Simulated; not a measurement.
# CsPbCl3 (model cell, started as cubic perovskite with Pb in the octahedra), mode at Γ of 15.6i cm⁻¹, pattern of space group no. 15: energy from the parent against largest atomic shift, fitted and tested on a withheld row

System: CsPbCl3 (model cell, started as cubic perovskite with Pb in the octahedra), mode at Γ of 15.6i cm⁻¹, pattern of space group no. 15, 2 Cs, 2 Pb and 6 Cl in the cell. Cell as run: a = 8.084, b = 8.084, c = 8.084 Å, angles 121.0, 121.0, 88.4°, 10 atoms. From the study “CsPbCl3 in I4/mcm, a phase reached by a soft mode: a soft mode frozen in”.

Method: DFT PBE, scalar-relativistic, plane waves, PAW; PAW set soft_1. Settings shared by all rows: cutoff 420 eV, 6×6×6 k-mesh. How so shallow a well moves with the k mesh was not tested. Of the 2 patterns followed to their end from this parent, this one ends 0.0956 meV/atom above the lowest, C2/m. Another end point lies within 1 meV/atom; how such a difference moves with mesh and cutoff was not tested. Each path keeps the symmetry of its pattern, so a lower phase may lie along a pattern not tried. Spin-orbit coupling is left out, which can matter for the heavy elements here. The starting cell was built on a prototype and not taken from a measurement, so the phase need not exist.

Computed values, one withheld:

```
largest atomic shift (Å)  energy from the parent (meV/atom)
                       0                              0.000
                    0.04                             -0.011
                    0.08                                  ?
                    0.14                             -0.080
                    0.22                              0.031
                    0.32                              1.017
                    0.45                              5.814
```

Fit the rows given and predict the energy from the parent at largest atomic shift = 0.08 Å.

**Law.** Measured from the parent, where it is zero, the energy is expanded in even powers of the amplitude, as for a mode whose two signs are alike. In symbols, E = c2 u² + c4 u⁴ + c6 u⁶, with energy from the parent in meV/atom.

**Fit.** Least squares on 5 rows gives c2 = -7.19056, c4 = 156.897 and c6 = 100.716.

```
largest atomic shift (Å)  computed      fit  computed − fit
                    0.04    -0.011  -0.0111          0.0001
                    0.14    -0.080  -0.0799         -0.0001
                    0.22     0.031   0.0309          0.0001
                    0.32     1.017   1.0170          0.0000
                    0.45     5.814   5.8140          0.0000
```

The quadratic term is negative, so the parent is unstable along this mode; the fit's minimum lies at u = 0.15 Å, 0.0812 meV/atom down.

**Prediction.** At largest atomic shift = 0.08 Å the law predicts -0.0396 meV/atom. The computed value is -0.040 meV/atom, within one unit of its last digit of the prediction. The row lies between fitted rows, so this is an interpolation. The miss is of the size of the rounding of the printed values.

Measured cost of this study's runs, whether or not they are used above (PBE, CsPbCl3, cutoff 420 eV), all on 8 threads of Arm Neoverse V1, shared host:

| run | atoms | k-mesh | q-mesh | runs | wall time |
| --- | --- | --- | --- | --- | --- |
| SCF | 5 | 4×4×4 | – | 1 | 1.3 s |
| cell relaxation | 5 | 6×6×6 | – | 2 | 2.3 to 4.8 s each |
| DFPT phonons | 5 | 6×6×6 | – | 1 | 49 s |
| cell relaxation | 5 | 8×8×8 | – | 1 | 4 s |
| DFPT phonons | 5 | 8×8×8 | – | 1 | 93 s |
| DFPT phonons | 5 | 8×8×8 | 2×2×2 | 1 | 3.3 min |
| SCF | 10 | 6×6×6 | – | 31 | 3.7 to 14 s each |
| cell relaxation | 10 | 6×6×6 | – | 6 | 14 to 71 s each |
| DFPT phonons | 10 | 6×6×6 | – | 3 | 8 to 14 min each |
| SCF | 10 | 6×4×4 | – | 8 | 5.6 to 7.2 s each |
| cell relaxation | 10 | 6×4×4 | – | 1 | 30 s |
| cell relaxation | 10 | 4×4×6 | – | 1 | 12 s |
| DFPT phonons | 10 | 4×4×6 | – | 1 | 4.4 min |

[Logs are printed without paths, hosts, clocks, repeated set-up lines and the standing remarks that a program may print on its own settings, such as how far it seeks lower states.]

[Hosts, paths, dates, database ids (printed as entryN), source tags and the programs' standing remarks are cut or masked in the printed files.]
